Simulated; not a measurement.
# What ScAs (model cell, started as CsCl type) distorts into

Aim: this structure of ScAs (model cell, started as CsCl type) is to be tested for unstable modes, and one is followed downhill.

Main program and level: unnamed code; DFT PBE, scalar-relativistic, plane waves, PAW; PAW set soft_1.

The structure was built from a prototype and need not be the compound's stable phase.

## (1) The structure

It takes space group Pm-3m (No. 221, cubic). Conventional cell: a = 3.390 Å, b = 3.390 Å, c = 3.390 Å, α = 90.00°, β = 90.00°, γ = 90.00°. Sc has 8 As at 2.94 Å nearest. As has 8 Sc at 2.94 Å nearest. Farther neighbours are not listed.

## (2) Response at finite wavevector

The cell comes from relaxations at this level that are not shown. Stability and thermal properties need the whole zone. Linear response on a 4×4×4 q mesh gives force constants as far as a supercell of that size would.

Contents of input.yaml:

```yaml
crystal:
  lattice:
    - [3.3902362257, 0.0, 0.0]
    - [0.0, 3.3902362257, 0.0]
    - [0.0, 0.0, 3.3902362257]
  atoms:
    - { symbol: Sc, position: [0.0, 0.0, 0.0] }
    - { symbol: As, position: [0.5, 0.5, 0.5] }
kpoints:
  mp_grid: { grid: [12, 12, 12] }
hamiltonian:
  xc: pbe
  pseudopotentials: { kind: paw, paw: { folder: soft_1 } }
scf:
  occupations: { method: methfessel_paxton, width: 0.2 }
output:
  eigenvalues: true
phonons:
  method: dfpt
  qmesh: [4, 4, 4]
  temperatures: { t_max: 1000, t_step: 50 }
  qpath:
    path:
      - [[0.0, 0.0, 0.0], [0.0, 0.5, 0.0], [0.5, 0.5, 0.0], [0.0, 0.0, 0.0], [0.5, 0.5, 0.5], [0.0, 0.5, 0.0]]
      - [[0.5, 0.5, 0.5], [0.5, 0.5, 0.0]]
    npoints: 10
```

The run is started by

```sh
dft run input.yaml --threads 4 --pin off --max-ram 10240MiB --backend cpu --events-out ev --progress --plain --runs-dir out
```

Numbers of over 12 decimals in the logs are rounded to 6 here.

Log:

```text
Engine: dft, aarch64-unknown-linux-gnu
Pseudopotentials: kind: paw
Pseudopotential: Sc, paw, valence charge 11, recommended cutoff 420 eV (normal), soft_1/Sc.paw
Pseudopotential: As, paw, valence charge 15, recommended cutoff 420 eV (normal), soft_1/As.paw
Functional definition: PBE
  parameter kappa = 0.804
  parameter beta = 0.066725
  exchange = pbe_x(kappa = kappa, mu = beta*pi^2/3)
  correlation = pbe_c(beta = beta)
Crystal: 2 atoms, lattice volume = 38.966 Å³
Basis set: ecut = 420 eV, 751 PW (Γ), exchange–correlation on 48×48×48 points (8 copies of the dense FFT grid, shifted against one another)
Bands: 17, of which v1, the nominal top of the filled ones, is band 13 counted from 1 (12 counted from 0)
Symmetry: 48 space group operations
k-points: 84 of 1728
Non-local potential: Sc, projectors of the file, l = 0: 3, l = 1: 2, l = 2: 3, l = 3: 1
Non-local potential: As, projectors of the file, l = 0: 2, l = 1: 2, l = 2: 3, l = 3: 1
PAW form: soft (Blöchl's): semilocal exchange-correlation on the pseudo side does not see the compensation charge
PAW one-centre angular grid: Sc, 590 points (default); XC on 64 Gauss nodes
PAW one-centre angular grid: As, 590 points (default); XC on 64 Gauss nodes
Initial density: superposition of atomic densities (chi_scale 0.1, normalization cell, long waves kept (reshape's long-wave potential 0.00 eV rms))
Initial wavefunctions: pseudopotential atomic-orbital guess
Functional: x = pbe(κ = 0.804, μ = 0.219515), c = pbe(β = 0.066725)
SCF iter   1: F=—  HF=-6994.049105 eV  |F-HF|=—  |Δ(HF+E_count)|=         —  Δρ=4.68e-2  dr2=1.43e0  ethr=3.10e-3  ⟨swp⟩=5.0  Hψ=5850  notcnv=0
preconditioner: auto → none  [metal: Δε(μ)=0.005 eV  Ē_g=5.938 eV  σ=0.200 eV  W_gap=0.02  n_scr=6 (ndim 8)  ℏωp=16.8 eV  f_vac=0.000  D(μ)=3.20/eV (n_scr^D=32)  sad-step TF]
SCF iter   2: F=—  HF=-6993.856387 eV  |F-HF|=—  |Δ(HF+E_count)|=   1.93e-1  S|Δr|=    0.00e0  Δρ=2.90e-2  dr2=5.68e-1  ethr=3.10e-3  ⟨swp⟩=2.0  Hψ=2354  notcnv=0
SCF iter   3: F=—  HF=-6993.742599 eV  |F-HF|=—  |Δ(HF+E_count)|=   1.14e-1  S|Δr|=    0.00e0  Δρ=2.91e-3  dr2=3.18e-3  ethr=2.18e-3  ⟨swp⟩=2.4  Hψ=2326  notcnv=0
SCF iter   4: F=—  HF=-6993.737786 eV  |F-HF|=—  |Δ(HF+E_count)|=   4.81e-3  S|Δr|=    0.00e0  Δρ=1.38e-3  dr2=4.96e-4  ethr=1.22e-5  ⟨swp⟩=2.0  Hψ=2636  notcnv=0
SCF iter   5: F=—  HF=-6993.738312 eV  |F-HF|=—  |Δ(HF+E_count)|=   5.26e-4  S|Δr|=    0.00e0  Δρ=5.05e-4  dr2=8.43e-5  ethr=1.91e-6  ⟨swp⟩=3.0  Hψ=2838  notcnv=0
SCF iter   6: F=—  HF=-6993.738270 eV  |F-HF|=—  |Δ(HF+E_count)|=   4.16e-5  S|Δr|=    0.00e0  Δρ=1.02e-4  dr2=2.69e-6  ethr=3.24e-7  ⟨swp⟩=2.0  Hψ=2540  notcnv=0
SCF iter   7: F=—  HF=-6993.738272 eV  |F-HF|=—  |Δ(HF+E_count)|=   2.00e-6  S|Δr|=    0.00e0  Δρ=8.46e-6  dr2=1.71e-8  ethr=1.04e-8  ⟨swp⟩=2.9  Hψ=2697  notcnv=0
SCF iter   8: F=—  HF=-6993.738272 eV  |F-HF|=—  |Δ(HF+E_count)|=   1.44e-9  S|Δr|=    0.00e0  Δρ=5.88e-7  dr2=1.06e-10  ethr=6.57e-11  ⟨swp⟩=2.9  Hψ=2648  notcnv=0
SCF iter   9: F=-6993.738272 eV  HF=-6993.738272 eV  |F-HF|=9.09e-13  |Δ(HF+E_count)|=  8.37e-11  S|Δr|=    0.00e0  Δρ=2.74e-8  dr2=1.99e-13  ethr=1.00e-12  ⟨swp⟩=5.1  Hψ=6054  notcnv=0
the search or the solves at the SCF's close seem to have found levels that the self-consistency loop had missed (the run counts 1). By its estimate they hold under 1e-12 electrons; where the run keeps them, the occupations were computed again with them
SCF 1 converged in 9 iterations: F = -6993.738272 eV  dr2 = 1.99e-13
  greatest PAW one-centre occupation: 0.999 electrons in one spin orbital (limit 2), on the As atom at site 1 (counted from 0), in its partial waves of l = 2
Initial density: read from a saved state, or passed on in memory by an earlier SCF of this step, an earlier step, the calling program or the single point that the run made first
iter 1 solved again at ethr=1.95e-8 eV; its pass at ethr=3.10e-3 eV (dr2=5.08e-6 eV) is discarded
SCF iter   1: F=—  HF=-6993.738271 eV  |F-HF|=—  |Δ(HF+E_count)|=         —  Δρ=3.39e-7  dr2=2.12e-11  ethr=1.95e-8  ⟨swp⟩=2.9  Hψ=9774  notcnv=0
eigensolver tolerance schedule: the retry pair's looser diagonalisation over-reported the residual by 240026.83 of it (diagonalisation noise at an unbounded share of the residual, at the tolerance the schedule requests for it); recorded, not acted on — ethr = c·dr2/N_el stays at c = 1.0e-1
preconditioner: auto → none  [metal: Δε(μ)=0.032 eV  Ē_g=6.451 eV  σ=0.200 eV  W_gap=0.14  n_scr=6 (ndim 8)  ℏωp=16.8 eV  f_vac=0.000  D(μ)=1.79/eV (n_scr^D=18)]
SCF iter   2: F=—  HF=-6993.738272 eV  |F-HF|=—  |Δ(HF+E_count)|=   1.16e-6  S|Δr|=    0.00e0  Δρ=2.34e-7  dr2=1.26e-11  ethr=1.00e-12  ⟨swp⟩=2.8  Hψ=2831  notcnv=0
SCF iter   3: F=-6993.738272 eV  HF=-6993.738272 eV  |F-HF|=7.28e-12  |Δ(HF+E_count)|=  3.64e-12  S|Δr|=    0.00e0  Δρ=1.29e-7  dr2=3.55e-12  ethr=1.00e-12  ⟨swp⟩=2.5  Hψ=3226  notcnv=0
SCF 2 converged in 3 iterations: F = -6993.738272 eV  dr2 = 3.55e-12
phonons: the bands overlap, so this run is a metal and interpolates without the dipole-dipole term. If the crystal is really an insulator or semiconductor, its LO-TO splitting is missing
NSCF: frozen V_eff on 84 k-points
NSCF: frozen V_eff on 196 k-points
DFPT response loops at q = (0, 0, 0) (fractional): preconditioner auto → Kerker (q_TF=auto, 2.550 Å⁻¹) (partly filled bands, converged f_vac=0.000); β = 1.00, the filter's whole step (`scf.mixing.beta` (0.50) is not read by the response loops under this deck's `scf.mixing.preconditioner`; to damp them name `kerker` or `kerker_dos`, under which they read `scf.mixing.beta`, and type it under 1.00, their step now; both keys bind the ground state too); Broyden in place of MSR1
NSCF: frozen V_eff on 1176 k-points
DFPT response loops at q = (0, 0, 0.25) (fractional): mixed as the last ones told, above
NSCF: frozen V_eff on 686 k-points
DFPT response loops at q = (0, 0, -0.5) (fractional): mixed as the last ones told, above
NSCF: frozen V_eff on 2016 k-points
DFPT response loops at q = (0, 0.25, 0.25) (fractional): mixed as the last ones told, above
NSCF: frozen V_eff on 1176 k-points
DFPT response loops at q = (0, 0.25, -0.5) (fractional): mixed as the last ones told, above
NSCF: frozen V_eff on 686 k-points
DFPT response loops at q = (0, -0.5, -0.5) (fractional): mixed as the last ones told, above
NSCF: frozen V_eff on 1872 k-points
DFPT response loops at q = (0.25, 0.25, 0.25) (fractional): mixed as the last ones told, above
NSCF: frozen V_eff on 2016 k-points
DFPT response loops at q = (0.25, 0.25, -0.5) (fractional): mixed as the last ones told, above
NSCF: frozen V_eff on 1176 k-points
DFPT response loops at q = (0.25, -0.5, -0.5) (fractional): mixed as the last ones told, above
NSCF: frozen V_eff on 392 k-points
DFPT response loops at q = (-0.5, -0.5, -0.5) (fractional): mixed as the last ones told, above
SCF converged after 9 iterations
Stability not checked: this state was not tested for a lower state beside it, because cold or Methfessel-Paxton smearing, or corrected tetrahedra, fill the levels in a way that the test cannot read (fill_not_monotonic; see scf.lower_state_search)
Free energy (F): -6993.738272 eV
Harris-Foulkes:  -6993.738272 eV  (|F-HF|=9.09e-13)
Internal energy: -6993.739837 eV  (E = F + TS)
E sigma→0 (E₀):  -6993.738664 eV
Entropy (-TS):   0.001565 eV (0.783 meV/atom)
Fermi energy:    11.942920 eV
--- Per-component energies (eV) ---
  E_band       = -347.852992
  E_kinetic    = 306.360574
  E_local      = -2544.623522  (includes V_loc(G=0)·N_el)
  E_nonlocal   = -250.652877
  E_hartree    = 1303.693463
  E_xc         = -157.453402
  E_vxc        = -180.915714  (∫ρ·V_xc dr)
  E_paw        = -3004.211859  (= ΣΔE_a)
  E_vpaw       = -285.408410  (= ΣTr[D̂ρ^β])
  E_aug_tail   = 0.000047  (compensation charges beyond the density's cutoff)
  E_ewald      = -2646.852261
  E_smearing   = 0.001565  (= −TS)
  E_closure    = -0.000000  (closes the sum)
  Σ components = -6993.738272   (vs F -6993.738272, Δ=0.00e0)
--- Band table (eV; the first three rows and the last of 84) ---
  k-point 0: bands = [... 9 lower, -0.4392, 11.2674, 11.2674, 12.3125, 12.3125, 12.3125, 14.3139, 14.3139]
  k-point 1: bands = [... 9 lower, -0.3642, 10.6998, 11.3103, 12.1928, 12.1928, 12.4652, 14.3250, 14.4899]
  k-point 2: bands = [... 9 lower, -0.1469, 9.5309, 11.4324, 11.9256, 11.9256, 12.8491, 14.3555, 14.9295]
  k-point 83: bands = [... 9 lower, 3.2478, 7.7583, 7.7583, 7.7583, 15.0178, 15.0178, 15.0178, 15.2683]
--- Phonons (Γ-DFPT): 2 representative perturbations + reference (Σ response iterations 6) ---
  ASR residual: 1.250e-5 → 0.000e0 eV/Å²; symmetrization residual: 2.035e-6 eV/Å²
  ASR residual per site (eV/Å²): 1.25e-5 3.73e-6
  Γ frequencies (cm⁻¹): 0.00 0.00 0.00 116.77 116.77 116.77
--- Phonons (arbitrary-q DFPT): 10 irreducible q on the 4×4×4 mesh ---
  q = [0.0000, 0.0000, 0.0000] (star 1, of the zone-centre solve; hermiticity 2.89e-6, symmetrization 3.55e-11): -0.00 -0.00 0.00 116.77 116.77 116.77
  q = [0.0000, 0.0000, 0.2500] (star 6, 4 solved perturbations in 1848 linear systems a pass and spin channel, the states on 588 of 1728 k-point pairs; hermiticity 1.04e-6, symmetrization 2.09e-12): -94.59 -94.59 86.82 86.82 119.13 151.48
  q = [0.0000, 0.0000, -0.5000] (star 3, 4 solved perturbations in 1078 linear systems a pass and spin channel, the states on 343 of 1728 k-point pairs; hermiticity 1.07e-8, symmetrization 5.76e-9): -139.42 -139.42 51.98 51.98 158.23 192.89
  q = [0.0000, 0.2500, 0.2500] (star 12, 4 solved perturbations in 3108 linear systems a pass and spin channel, the states on 1008 of 1728 k-point pairs; hermiticity 4.14e-7, symmetrization 4.26e-13): -97.35 84.62 88.73 98.66 120.75 172.13
  q = [0.0000, 0.2500, -0.5000] (star 12, 6 solved perturbations on 588 of 1728 k-point pairs; hermiticity 6.76e-7, symmetrization 5.73e-8): -103.44 27.87 89.01 103.07 153.55 200.51
  q = [0.0000, -0.5000, -0.5000] (star 3, 4 solved perturbations in 1078 linear systems a pass and spin channel, the states on 343 of 1728 k-point pairs; hermiticity 6.27e-7, symmetrization 1.45e-11): -138.86 -104.26 79.62 79.62 199.39 199.39
  q = [0.2500, 0.2500, 0.2500] (star 8, 2 solved perturbations on 936 of 1728 k-point pairs; hermiticity 1.00e-7, symmetrization 8.51e-12): 75.82 75.82 101.54 137.63 145.54 145.54
  q = [0.2500, 0.2500, -0.5000] (star 12, 4 solved perturbations in 3108 linear systems a pass and spin channel, the states on 1008 of 1728 k-point pairs; hermiticity 9.19e-7, symmetrization 2.63e-8): 68.41 78.72 100.41 111.86 154.73 199.72
  q = [0.2500, -0.5000, -0.5000] (star 6, 4 solved perturbations in 1848 linear systems a pass and spin channel, the states on 588 of 1728 k-point pairs; hermiticity 4.87e-7, symmetrization 2.87e-9): 70.58 105.85 105.85 115.17 189.45 189.45
  q = [-0.5000, -0.5000, -0.5000] (star 1, 2 solved perturbations on 196 of 1728 k-point pairs; hermiticity 3.96e-10, symmetrization 1.98e-10): 114.85 114.85 114.85 174.89 174.89 174.89
  sum rule: each row above includes the acoustic sum rule's correction from the zone centre's row sums; it moved no ω² by more than (0.27 cm⁻¹)²
  mesh force constants: q→R imaginary residual 2.79e-18; ASR residual 1.250e-5 → 0.000e0 eV/Å²; symmetrization residual 2.665e-15 eV/Å²
  interpolated dispersion: 62 rows × 6 modes
  density of states and harmonic sums: on the 20×20×20 q-mesh, interpolated from the force constants of a 4×4×4 supercell (no non-analytic term)
  largest difference from the sums on the solved wave vectors: F 5.67e-2 eV, S 8.28e-5 and C_V 2.61e-5 eV/K
  zero-point energy: 0.036722 eV/cell   skipped modes (ω ≤ 0): 320, of them read as no rigid motion or as one in doubt: 317 (1.099e0 modes/cell left out, lowest -139.42 cm⁻¹)   left out of the sums: 1.83e-1 of the cell's modes: C_V's classical limit lies that fraction below 3 k_B per atom; for a crystal, a wire or a layer, F and S can be off by more, and a phonons.interpolated_qmesh denser along its periods is the remedy for the sampling
```

Wall time 3.6 min (4 threads of Arm Neoverse V2, shared host); peak memory 1.9 GiB.

The column dr2 measures how far the density is from self-consistency, as an energy; F and HF (Harris–Foulkes) agree once it is small.

Numbers from this step:

* volume per atom: 19.48 Å³
* gap on the k-mesh: 0 eV
* sum-rule residual before enforcement: 1.25e-5 eV/Å²
* lowest frequency on the path: -139.4 cm⁻¹
* point group: m-3m
* highest frequency on the path or at a solved wavevector: 201.6 cm⁻¹
* highest optical mode at the zone centre (no LO-TO term): 116.8 cm⁻¹
* lowest optical zone-centre mode: 116.8 cm⁻¹
* lowest mode on the q mesh (acoustic modes at Γ apart): -139.4 cm⁻¹

Frequencies (cm⁻¹) solved at each irreducible wavevector; negative means imaginary. Frequencies by wavevector, by row:

| q in reciprocal lattice units | star | mode 1 | mode 2 | mode 3 | mode 4 | mode 5 | mode 6 |
| --- | --- | --- | --- | --- | --- | --- | --- |
| 0 0 0 | 1 | 0 | 0 | 0 | 116.8 | 116.8 | 116.8 |
| 0 0 0.25 | 6 | -94.6 | -94.6 | 86.8 | 86.8 | 119.1 | 151.5 |
| 0 0 -0.5 | 3 | -139.4 | -139.4 | 52 | 52 | 158.2 | 192.9 |
| 0 0.25 0.25 | 12 | -97.3 | 84.6 | 88.7 | 98.7 | 120.8 | 172.1 |
| 0 0.25 -0.5 | 12 | -103.4 | 27.9 | 89 | 103.1 | 153.6 | 200.5 |
| 0 -0.5 -0.5 | 3 | -138.9 | -104.3 | 79.6 | 79.6 | 199.4 | 199.4 |
| 0.25 0.25 0.25 | 8 | 75.8 | 75.8 | 101.5 | 137.6 | 145.5 | 145.5 |
| 0.25 0.25 -0.5 | 12 | 68.4 | 78.7 | 100.4 | 111.9 | 154.7 | 199.7 |
| 0.25 -0.5 -0.5 | 6 | 70.6 | 105.8 | 105.8 | 115.2 | 189.4 | 189.4 |
| -0.5 -0.5 -0.5 | 1 | 114.8 | 114.8 | 114.8 | 174.9 | 174.9 | 174.9 |

Interpolated from a 4×4×4 q mesh. The phonon branches at the labelled points (cm⁻¹):

| point | branch 1 | branch 2 | branch 3 | branch 4 | branch 5 | branch 6 |
| --- | --- | --- | --- | --- | --- | --- |
| Γ | 0 | 0 | 0 | 117 | 117 | 117 |
| halfway | -95 | -95 | 87 | 87 | 119 | 152 |
| X | -139 | -139 | 52 | 52 | 158 | 193 |
| halfway | -103 | 28 | 89 | 103 | 154 | 200 |
| M | -139 | -104 | 80 | 80 | 199 | 199 |
| halfway | -97 | 85 | 89 | 99 | 121 | 172 |
| Γ | 0 | 0 | 0 | 117 | 117 | 117 |
| halfway | 76 | 76 | 102 | 138 | 146 | 146 |
| R | 115 | 115 | 115 | 175 | 175 | 175 |
| halfway | 68 | 79 | 100 | 112 | 155 | 200 |
| X | -139 | -139 | 52 | 52 | 158 | 193 |
| jump to R | 115 | 115 | 115 | 175 | 175 | 175 |
| halfway | 71 | 106 | 106 | 115 | 190 | 190 |
| M | -139 | -104 | 80 | 80 | 199 | 199 |

The phonon branches as a text plot (rows in cm⁻¹):

```
    194 |      ************                       ********   ****
    180 |     *      *   * **              ********       ***
    166 |    *      *     *  *           ** **  ** *      *
    152 |   * ******          *         ****        ****** *
    138 |  * *             **  *     ****         *         *
    123 |** *              **** *****            *
    109 |***        **    *    *** *****   **********     ****
     95 |           ***  *******       *****      * **      * *
     81 |  ***    **  ***    **         *          ** **       **
     67 |     *   *        ** **                    *****    *
     52 | *    *** *                   *                **
     38 |                      **    **
     24 |*                       *  *                 *
     10 |                          *
     -4 |                         **                          *
    -19 |*                *      *  *                *
    -33 | *
    -47 |                       *
    -61 |  *        *
    -75 |         *            *                               *
    -90 |   *        *   *    *                       **      *
   -104 |    *      **********                                  *
   -118 |     *   **  *                                *       *
   -132 |      ***     **                               **      *
         Γ      X      M          Γ            R        X|R     M
```

Symmetry leaves 10 wavevectors to solve. The lowest mode among them, the acoustic zeros apart, lies at q = (0, 0, -0.5) and is imaginary, 139.4i cm⁻¹, so the energy falls along it.

## (3) The mode frozen in, largest atomic shift 0 Å

The mode followed lies at q = (0, 0, -0.5) with frequency 139.4i cm⁻¹ and is 2-fold degenerate, the softest among the wavevectors solved. At small amplitude the distorted cell has space group no. 51 by a symmetry search on the positions. The undistorted cell that holds it gives the zero of energy on the same k mesh.

System of this step: ScAs (model cell, started as CsCl type). Symmetry: Pm-3m, No. 221, cubic system. Conventional cell: a = 3.390 Å, b = 3.390 Å, c = 3.390 Å, α = 90.00°, β = 90.00°, γ = 90.00°. Sc has 8 As at 2.94 Å nearest. As has 8 Sc at 2.94 Å nearest. Farther neighbours are not listed.

input.yaml, the sections that differ from step 2:

```yaml
crystal:
  lattice:
    - [3.3902362257, 0.0, 0.0]
    - [0.0, 3.3902362257, 0.0]
    - [0.0, 0.0, 6.7804724514]
  atoms:
    - { symbol: Sc, position: [0.0, 0.0, 0.0] }
    - { symbol: Sc, position: [0.0, 0.0, 0.5] }
    - { symbol: As, position: [0.5, 0.5, 0.25] }
    - { symbol: As, position: [0.5, 0.5, 0.75] }
kpoints:
  mp_grid: { grid: [12, 12, 6] }
output:
  forces: true
  stress: true
  eigenvalues: true
# hamiltonian, scf: as in step 2
# phonons: removed
```

Log:

```text
[...]
Crystal: 4 atoms, lattice volume = 77.933 Å³
Basis set: ecut = 420 eV, 1507 PW (Γ), exchange–correlation on 48×48×96 points (8 copies of the dense FFT grid, shifted against one another)
Bands: 32, of which v1, the nominal top of the filled ones, is band 26 counted from 1 (25 counted from 0)
Symmetry: 32 space group operations
[...]
k-points: 112 of 864
[...]
k-point 0: bands = [... 22 lower, 11.1905, 11.2674, 11.2674, 12.0332, 12.3125, 12.3125, 12.3125, 14.3139, ... 2 higher]
  k-point 1: bands = [... 22 lower, 11.2440, 11.2440, 11.3103, 11.9708, 12.1928, 12.1928, 12.4652, 14.3250, ... 2 higher]
  k-point 2: bands = [... 22 lower, 11.3990, 11.3990, 11.4324, 11.8107, 11.9256, 11.9256, 12.8491, 14.1266, ... 2 higher]
  k-point 111: bands = [... 22 lower, 7.9300, 7.9300, 10.0068, 10.0068, 12.3601, 12.3601, 13.8586, 13.8586, ... 2 higher]
[key lines of the parts left out:]
SCF converged after 8 iterations
Free energy (F): -13987.476545 eV
Fermi energy:    11.942920 eV
P = ⅓ Tr σ = -0.0099 GPa (-0.099 kbar)
```

Run time: 3 s. Hardware: 4 threads; peak memory 0.52 GiB; 11 s of CPU time.

This step gave:

```yaml
pressure: -0.009883 GPa
energy_from_the_undistorted_cell: 0 meV/atom
```

The run ends at a pressure of -0.01 GPa.

[end of part 1 of 3]

[Logs are printed without paths, hosts, clocks, repeated set-up lines and the standing remarks that a program may print on its own settings, such as how far it seeks lower states.]

[Hosts, paths, dates, database ids (printed as entryN), source tags and the programs' standing remarks are cut or masked in the printed files.]
